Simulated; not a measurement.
## GeH (chair-type functionalised monolayer): band gap by G0W0 on LDA

Wanted: the gap of GeH (chair-type functionalised monolayer) with a many-body correction, and the time that it takes.

Main program and level: unnamed code; LDA, then G0W0 on it, plane waves, PAW.

Most raw output is cut from this account.

In doubt: masses and optical values from hybrid runs of this build are listed as unsure (in some of the runs), which bears on the screening that GW takes from such a start.

**1. Set-up**

The cell holds 4 atoms: 2 Ge and 2 H. Its edges and angles: a = 3.919 Å, b = 3.919 Å, c = 34.800 Å, α = 90.0°, β = 90.0°, γ = 120.0°. It derives from Ge1H1. Vacuum lies along c.

Coordinates:

```cif
data_structure
_symmetry_space_group_name_H-M 'P 1'
_symmetry_Int_Tables_number 1
_cell_length_a 3.9192
_cell_length_b 3.9192
_cell_length_c 34.8000
_cell_angle_alpha 90.000
_cell_angle_beta 90.000
_cell_angle_gamma 120.000
_cell_volume 462.92
loop_
_atom_site_label
_atom_site_type_symbol
_atom_site_fract_x
_atom_site_fract_y
_atom_site_fract_z
_atom_site_occupancy
Ge1 Ge 0.33333 0.66667 0.51149 1
Ge2 Ge 0.66667 0.33333 0.48851 1
H3 H 0.33333 0.66667 0.55439 1
H4 H 0.66667 0.33333 0.44561 1
```

The start is a generated structure, not a measured one. The Coulomb interaction is cut off across the vacuum.

The logs state that the PAW files were generated under PBE.

**2. Relaxation**

The structure is relaxed first.

This step: DFT, LDA, plane waves, PAW; PAW set soft_1.

Input file input.yaml:

```yaml
crystal:
  lattice:
    - [3.9192, 0.0, 0.0]
    - [-1.9596, 3.3941267625, 0.0]
    - [0.0, 0.0, 34.8]
  atoms:
    - { symbol: Ge, position: [0.3333333333, 0.6666666667, 0.5114942529] }
    - { symbol: Ge, position: [0.6666666667, 0.3333333333, 0.4885057471] }
    - { symbol: H, position: [0.3333333333, 0.6666666667, 0.5543936782] }
    - { symbol: H, position: [0.6666666667, 0.3333333333, 0.4456063218] }
  periodic: [true, true, false]
kpoints:
  mp_grid: { grid: [6, 6, 1] }
hamiltonian:
  xc: lda
  pseudopotentials: { kind: paw, paw: { folder: soft_1 }, xc_functional: pbe }
scf:
  occupations: { method: fermi_dirac, width: 0.02 }
relax:
  f_tol: 0.01
  max_steps: 100
  cell: {}
output:
  write_density: true
  write_potential: true
  elf: true
  volumetric_format: npy
```

The run is started by

```sh
dft run input.yaml --threads 2 --pin off --max-ram 73728MiB --backend cuda --events-out ev --progress --plain --runs-dir out --devices 1 --max-vram 13GiB
```

It took 11 s on 1 × NVIDIA H100 80GB HBM3 (shared by 6 runs) with 2 threads of AMD EPYC 7R13 (Zen 3), shared host; peak memory 1 GiB; 11 s of CPU time.

The steps of the relaxation:

| step | energy less that of the first step (eV) | largest force component (eV/Å) | volume (Å³) |
| --- | --- | --- | --- |
| 1 | 0.0000 | 1.0861 | 462.92 |
| 2 | -0.0429 | 0.2570 | 471.39 |
| 3 | -0.0492 | 0.0181 | 471.80 |
| 4 | -0.0494 | 0.0177 | 473.01 |
| 5 | -0.0494 | 0.0004 | 473.95 |
| 6* | -0.0502 | 0.0007 | 473.95 |

Relaxation steps marked * repeat the geometry before them on a plane-wave basis chosen anew for their cell, so energy and pressure can jump there.

The run keeps the 12 symmetry operations that it works with, so distortions that break them were not tested.

| cell as run | before | after | change |
| --- | --- | --- | --- |
| a (Å) | 3.919 | 3.966 | +1.2 % |
| b (Å) | 3.919 | 3.966 | +1.2 % |

The atoms that moved most (Å, along periodic axes as changes of fractional coordinates times the final cell, across vacuum about the mean position):

| atom | dx | dy | dz | length |
| --- | --- | --- | --- | --- |
| Ge2 | 0.000 | 0.000 | 0.035 | 0.035 |
| Ge1 | 0.000 | 0.000 | -0.035 | 0.035 |
| H4 | 0.000 | 0.000 | -0.013 | 0.013 |
| H3 | 0.000 | 0.000 | 0.013 | 0.013 |

The relaxed structure:

```xyz
4
Lattice="3.9656 0.0000 0.0000 -1.9828 3.4343 0.0000 0.0000 0.0000 34.8000" Properties=species:S:1:pos:R:3
Ge    0.0000    2.2896   17.7653
Ge    1.9828    1.1448   17.0347
H     0.0000    2.2896   19.3060
H     1.9828    1.1448   15.4940
```

The program's warnings for this run: band table not solved further; xc potential rough in thin density.

**3. Bands along the symmetry lines**

Levels along a band path and on the mesh show where this functional puts the band edges.

The cell differs from the one that the last finished run ended in (c 34.800 → 30.800 Å).

Input file input.yaml:

```yaml
crystal:
  lattice:
    - [3.9656224036, 0.0, 0.0]
    - [-1.9828112018, 3.4343297434, 0.0]
    - [0.0, 0.0, 30.8]
  atoms:
    - { symbol: Ge, position: [0.3333333333, 0.6666666667, 0.5118603261] }
    - { symbol: Ge, position: [0.6666666667, 0.3333333333, 0.4881396739] }
    - { symbol: H, position: [0.3333333333, 0.6666666667, 0.5618823602] }
    - { symbol: H, position: [0.6666666667, 0.3333333333, 0.4381176398] }
  periodic: [true, true, false]
kpoints:
  mp_grid: { grid: [6, 6, 1] }
  band_path:
    path:
      - [0, 0, 0]
      - [0.5, 0, 0]
      - [0.3333333333333, 0.3333333333333, 0]
      - [0, 0, 0]
    npoints: 10
hamiltonian:
  xc: lda
  pseudopotentials: { kind: paw, paw: { folder: soft_1 }, xc_functional: pbe }
scf:
  occupations: { method: fermi_dirac, width: 0.02 }
  n_extra_bands: 5
output:
  eigenvalues: true
  forces: true
  stress: true
  write_density: true
  write_potential: true
  elf: true
  volumetric_format: npy
```

The job ended after 6.8 s (1 × NVIDIA H100 80GB HBM3 (shared by 6 runs) with 2 threads; peak memory 1 GiB; 6 s of CPU time).

This step gave:

* filled bands: 15
* gap: 1.245 eV
* valence top at: Γ
* conduction bottom at: Γ
* least direct gap: 1.245 eV
* cell height: 30.80 Å
* thickness between outer atoms: 3.812 Å
* ionisation potential (top face): 4.968 eV
* electron affinity (top face): 3.722 eV

Over mesh and path the gap is 1.245 eV, direct, at k = Γ. The program's warnings for this run: xc potential rough in thin density.

Electronic bands along the path, in eV, zero at the top of the highest nominally filled band:

| point | band 12 | band 13 | band 14 | band 15 | band 16 | band 17 | band 18 | band 19 |
| --- | --- | --- | --- | --- | --- | --- | --- | --- |
| Γ | -6.34 | -2.46 | 0.00 | 0.00 | 1.25 | 3.76 | 4.21 | 4.21 |
| halfway | -6.51 | -3.10 | -2.51 | -0.98 | 2.27 | 4.31 | 4.42 | 5.59 |
| M | -7.86 | -3.75 | -2.80 | -1.63 | 1.93 | 3.60 | 4.65 | 6.69 |
| halfway | -8.00 | -3.63 | -2.86 | -2.63 | 3.67 | 3.78 | 4.84 | 5.22 |
| K | -8.60 | -3.52 | -3.10 | -3.10 | 4.08 | 4.53 | 4.53 | 7.06 |
| halfway | -6.64 | -3.21 | -2.61 | -1.71 | 3.72 | 3.90 | 4.47 | 5.37 |
| Γ | -6.34 | -2.46 | 0.00 | 0.00 | 1.25 | 3.76 | 4.21 | 4.21 |

ELF in the ca plane at fractional y = 0.333, with atoms of Ge and H within 0.2 Å of it. It is the smooth field of the valence electrons, not physical close to the nuclei.

Ten even steps from '0' (0.00 × 1e-1) to '9' (9.99 × 1e-1), each cell a mean:
```
00000000000000014677643456652100000000000000
00000000000000258999985334552000000000000000
00000000000001479999995222443100000000000000
00000000000001489999995122343100000000000000
00000000000000268999985323452000000000000000
00000000000000025788754455652100000000000000
00000000000000000122212456642223321000000000
00000000000000000000001345433346642000000000
00000000000000000000001244433356652000000000
00000000000000000011112456542223321000000000
```
Columns run along c (16.0 Å, from fractional 0.20 to 0.72 of the cell), rows up along a (4.0 Å). Atoms in or near the plane, at fractional coordinates: Ge at (0.49, 0.67), H at (0.44, 0.67).

Electrostatic potential energy in the ca plane at fractional y = 0.333, with atoms of Ge and H within 0.2 Å of it. With pseudopotentials it is smooth inside the atoms' cores, unlike the true potential.

Values in eV, 6 rows by 16 columns, each cell a mean:
```
  0   0   0   0   0   0   0  -3 -13 -12  -2   0   0   0   0   0
  0   0   0   0   0   0  -2 -17 -23 -21  -3   0   0   0   0   0
  0   0   0   0   0   0  -2 -12 -22 -20  -2   0   0   0   0   0
  0   0   0   0   0   0   0  -1  -8  -8  -2   0   0   0   0   0
  0   0   0   0   0   0   0   0  -2  -6  -3   0   0   0   0   0
  0   0   0   0   0   0   0  -1  -3  -6  -3   0   0   0   0   0
```
Columns run along c (16.0 Å, from fractional 0.20 to 0.72 of the cell; values clipped at the 3rd and 97th percentile), rows up along a (4.0 Å). Atoms in or near the plane, at fractional coordinates: Ge at (0.49, 0.67), H at (0.44, 0.67).

**4. G0W0 on the 6×6×1 mesh**

G0W0 replaces the xc potential by a self-energy built once from the orbitals of the start. Levels are corrected in the window of bands that the input names, at points of the mesh.

This step: G0W0 on LDA, plane waves, PAW; PAW set soft_1.

input.yaml, the sections that differ from step 3:

```yaml
kpoints:
  mp_grid: { grid: [6, 6, 1] }
scf:
  occupations: { method: fixed }
  convergence: { dr2_threshold: 1.0e-10 }
gw:
  n_empty_bands: 1098
  ecut_chi: 110.0
  qp_bands: [v2, c2]
  qp_kpoints: band_edges
  screening: { model: contour_deformation }
# crystal, hamiltonian: as in step 3
# output: removed
```

Wall time 38 s (1 × NVIDIA H100 80GB HBM3 (shared by 6 runs) with 2 threads); peak memory 3.7 GiB.

Numbers from this step:

```yaml
bands_summed: 1113
plane_waves_in_the_screening_matrix: 1115
q_points_in_the_mesh: 36
g0w0_gap_over_the_corrected_points: 2.391 eV
k_of_the_valence_top: 0, 0, 0
k_of_the_conduction_bottom: 0, 0, 0
starting_gap_on_the_mesh: 1.245 eV
z_at_the_valence_top: 0.7037
z_at_the_conduction_bottom: 0.7138
least_direct_g0w0_gap_over_the_corrected_points: 2.391 eV
```

Over 5 of 7 irreducible mesh points the G0W0 gap is 2.391 eV, direct, at k = Γ. The LDA gap of this run on the mesh is 1.245 eV. The two states that bound the G0W0 gap lie that far apart at the start, so the correction of the gap is 2.391 − 1.245 = +1.146 eV. The program marks 3 of the 20 corrected levels as in doubt (energies apart, Σc rises), neither edge state among them.

Labels follow the order of the start: v1 is the top filled band, c1 the lowest empty one; levels that stay degenerate share a row, the window can cut a multiplet, doubted levels are not marked in this list, bands outside the window were not corrected, and the list may be a part of the corrected levels. Levels before and after the correction, in eV, zero at the valence-band top of each column:

|  | conduction bottom | valence top |
| --- | --- | --- |
| Kohn-Sham | 1.25 | 0.00 |
| G0W0 | 2.39 | 0.00 |

|  | level | occupation | energy (eV) |
| --- | --- | --- | --- |
| Kohn-Sham | Γ v2-v1 | 2 | 0.000 |
| Kohn-Sham | Γ c1 | 0 | 1.245 |
| Kohn-Sham | Γ c2 | 0 | 3.756 |
| G0W0 | Γ v2-v1 | 2 | 0.000 |
| G0W0 | Γ c1 | 0 | 2.391 |
| G0W0 | Γ c2 | 0 | 4.647 |

The parts of the quasiparticle energy for the two states that bound the G0W0 gap, in eV on the run's own scale (QP = start + Σx + Σc − Vxc, with Σc at the quasiparticle energy):

| edge | k | band | start | Σx | Σc | Vxc | Z | QP |
| --- | --- | --- | --- | --- | --- | --- | --- | --- |
| valence top | Γ | 14 | −4.968 | −15.648 | 0.648 | −14.535 | 0.704 | −5.432 |
| conduction bottom | Γ | 16 | −3.722 | −10.469 | −3.471 | −14.620 | 0.714 | −3.042 |

**5. Spin-orbit coupling in LDA**

This run has two-component orbitals with spin-orbit coupling.

This step: DFT, LDA with spin-orbit coupling, plane waves, PAW; PAW set soft_1.

Input file input.yaml:

```yaml
crystal:
  lattice:
    - [3.9656224036, 0.0, 0.0]
    - [-1.9828112018, 3.4343297434, 0.0]
    - [0.0, 0.0, 30.8]
  atoms:
    - { symbol: Ge, position: [0.3333333333, 0.6666666667, 0.5118603261] }
    - { symbol: Ge, position: [0.6666666667, 0.3333333333, 0.4881396739] }
    - { symbol: H, position: [0.3333333333, 0.6666666667, 0.5618823602] }
    - { symbol: H, position: [0.6666666667, 0.3333333333, 0.4381176398] }
  periodic: [true, true, false]
kpoints:
  mp_grid: { grid: [6, 6, 1] }
  band_path:
    path:
      - [0, 0, 0]
      - [0.5, 0, 0]
      - [0.3333333333333, 0.3333333333333, 0]
      - [0, 0, 0]
    npoints: 10
hamiltonian:
  xc: lda
  pseudopotentials: { kind: paw_fr, paw: { folder: soft_1 }, xc_functional: pbe }
scf:
  occupations: { method: fermi_dirac, width: 0.02 }
  n_extra_bands: 10
magnetization:
  noncollinear: true
  spin_orbit: true
output:
  eigenvalues: true
  forces: true
  stress: true
```

Elapsed: 7.5 s, on 1 × NVIDIA H100 80GB HBM3 (shared by 6 runs) with 2 threads; peak memory 1.3 GiB.

Numbers from this step:

* filled bands: 30
* gap: 1.145 eV
* valence top at: Γ
* conduction bottom at: Γ
* least direct gap: 1.145 eV
* cell height: 30.80 Å
* thickness between outer atoms: 3.812 Å
* ionisation potential (top face): 4.866 eV
* electron affinity (top face): 3.721 eV

Over mesh and path the gap is 1.145 eV, direct, at k = Γ. LDA+SOC against LDA: 1.145 − 1.245 = −0.100 eV, with the same mesh, set of files (read in its fully relativistic form for the spin-orbit run) and cutoff, and both edges at the same k points.

**6. Side by side**

Each gap is the least one over the points named; times are wall times on shared hosts, not benchmarks. A G0W0 time includes the run's own self-consistent start. Rows marked * are further runs, not shown as steps, whose inputs differ from the G0W0 step on the same start in the columns given; solver thresholds can differ too. Rows marked ? have an edge level that the program doubts.

| level | mesh | files, cutoff | bands summed, screening | points | gap (eV) | valence top | conduction bottom | least direct gap (eV) | time |
| --- | --- | --- | --- | --- | --- | --- | --- | --- | --- |
| LDA | 6×6×1 | soft_1 PAW, 420 eV | - | mesh and path | 1.245 | Γ | Γ | 1.245 | 6.8 s |
| LDA+SOC | 6×6×1 | soft_1 PAW, 420 eV | - | mesh and path | 1.145 | Γ | Γ | 1.145 | 7.5 s |
| G0W0@LDA*? | 6×6×1 | soft_1 PAW, 420 eV | 195, 33 eV | 5 of 7 irreducible mesh points | 2.161 | Γ | Γ | 2.161 | 9 s |
| G0W0@LDA*? | 6×6×1 | soft_1 PAW, 420 eV | 525, 66 eV | 5 of 7 irreducible mesh points | 2.370 | Γ | Γ | 2.370 | 21 s |
| G0W0@LDA | 6×6×1 | soft_1 PAW, 420 eV | 1113, 110 eV | 5 of 7 irreducible mesh points | 2.391 | Γ | Γ | 2.391 | 38 s |
| G0W0@LDA* | 6×6×1 | soft_1 PAW, 420 eV | 2033, 165 eV | 5 of 7 irreducible mesh points | 2.341 | Γ | Γ | 2.341 | 2.1 min |
| G0W0@LDA*? | 9×9×1 | soft_1 PAW, 420 eV | 525, 66 eV | 6 of 12 irreducible mesh points | 2.534 | Γ | Γ | 2.534 | 39 s |
| G0W0@LDA* | 3×3×1 | soft_1 PAW, 420 eV | 525, 66 eV | 2 of 3 irreducible mesh points | 2.032 | Γ | Γ | 2.032 | 9.6 s |

**7. Summary of results**

```yaml
lda_gap_over_mesh_and_path: 1.245 eV, direct, at k = Γ
g0w0_lda_gap_over_5_of_7_irreducible_mesh_points: 2.391 eV, direct, at k = Γ
lda_soc_gap_over_mesh_and_path: 1.145 eV
gw_settings: 6×6×1 mesh, 1098 empty bands, screening to 110 eV, PAW set soft_1 files
known_limits: finite bands, screening cutoff and k mesh; no spin-orbit coupling in G0W0; screening cutoff under 40 eV in some runs; crude mesh
```

**Reading.** Over 5 of 7 irreducible mesh points the G0W0 gap is 2.391 eV, direct, at k = Γ. The LDA gap of this run on the mesh is 1.245 eV. The two states that bound the G0W0 gap lie that far apart at the start, so the correction of the gap is 2.391 − 1.245 = +1.146 eV. The valence state moves by −5.432 − (−4.968) = −0.464 eV and the conduction state by −3.042 − (−3.722) = +0.680 eV, on the run's own scale; how far single levels stand from their limit in bands is not shown. Both edges that LDA shows over mesh and path lie at k points where levels were corrected. Levels at other points were not corrected, so a lower G0W0 gap elsewhere in the zone is not ruled out. From 195 bands and 33 eV to 2033 bands and 165 eV the gap moves by 2.341 − 2.161 = +0.180 eV (rung by rung 2.161, 2.370, 2.391, 2.341 eV); bands and screening cutoff rise together, so their parts are not told apart. An edge row is in doubt in the run with 525 bands, so no limit is drawn and it is not known. With the 9×9×1 mesh in place of the 6×6×1 mesh and all else as in the G0W0@LDA row with 525 bands, the gap differs by 2.534 − 2.370 = +0.164 eV, and that of the start by 1.250 − 1.245 = +0.005 eV. The program doubts an edge level of G0W0@LDA with 525 bands (9×9×1, soft_1 PAW). The program doubts an edge level of G0W0@LDA with 525 bands (6×6×1, soft_1 PAW). With the 3×3×1 mesh in place of the 6×6×1 mesh and all else as in the G0W0@LDA row with 525 bands, the gap differs by 2.032 − 2.370 = −0.338 eV, and that of the start by 1.206 − 1.245 = −0.039 eV. The program doubts an edge level of G0W0@LDA with 525 bands (6×6×1, soft_1 PAW). G0W0 on other starts in this series, not shown as steps and not all at these settings: 3.246 eV on HSE06 (6×6×1, soft_1 PAW, 525 bands, 66 eV). LDA+SOC against LDA: 1.145 − 1.245 = −0.100 eV, with the same mesh, set of files (read in its fully relativistic form for the spin-orbit run) and cutoff, and both edges at the same k points. What spin-orbit coupling does to the G0W0 levels was not computed, so no sum with the G0W0 gap is formed. For the G0W0 step: the program marks 3 of the 20 corrected levels as in doubt (energies apart, Σc rises), neither edge state among them. The G0W0 runs are scalar-relativistic. G0W0 is shown with one set of atomic data (soft_1 PAW), so the error from the files is not known here. A screening cutoff under 40 eV is crude: G0W0@LDA with 195 bands at 33 eV. The 3×3×1 mesh is crude for this cell: the images of its supercell lie only 12 Å apart.

[Paths, hosts, dates, memory and timing lines, banners, echoed tables and standing remarks are left out of the program output.]

[Logs are printed without paths, hosts, clocks, repeated set-up lines and the standing remarks that a program may print on its own settings, such as how far it seeks lower states.]

[Runs of the session that timed out or met a known fault of the program may be left out.]

[Cells called generated may have been cut or substituted from an entry of the Crystallography Open Database or the Materials Project.]

[Hosts, paths, dates, database ids (printed as entryN), source tags and the programs' standing remarks are cut or masked in the printed files.]
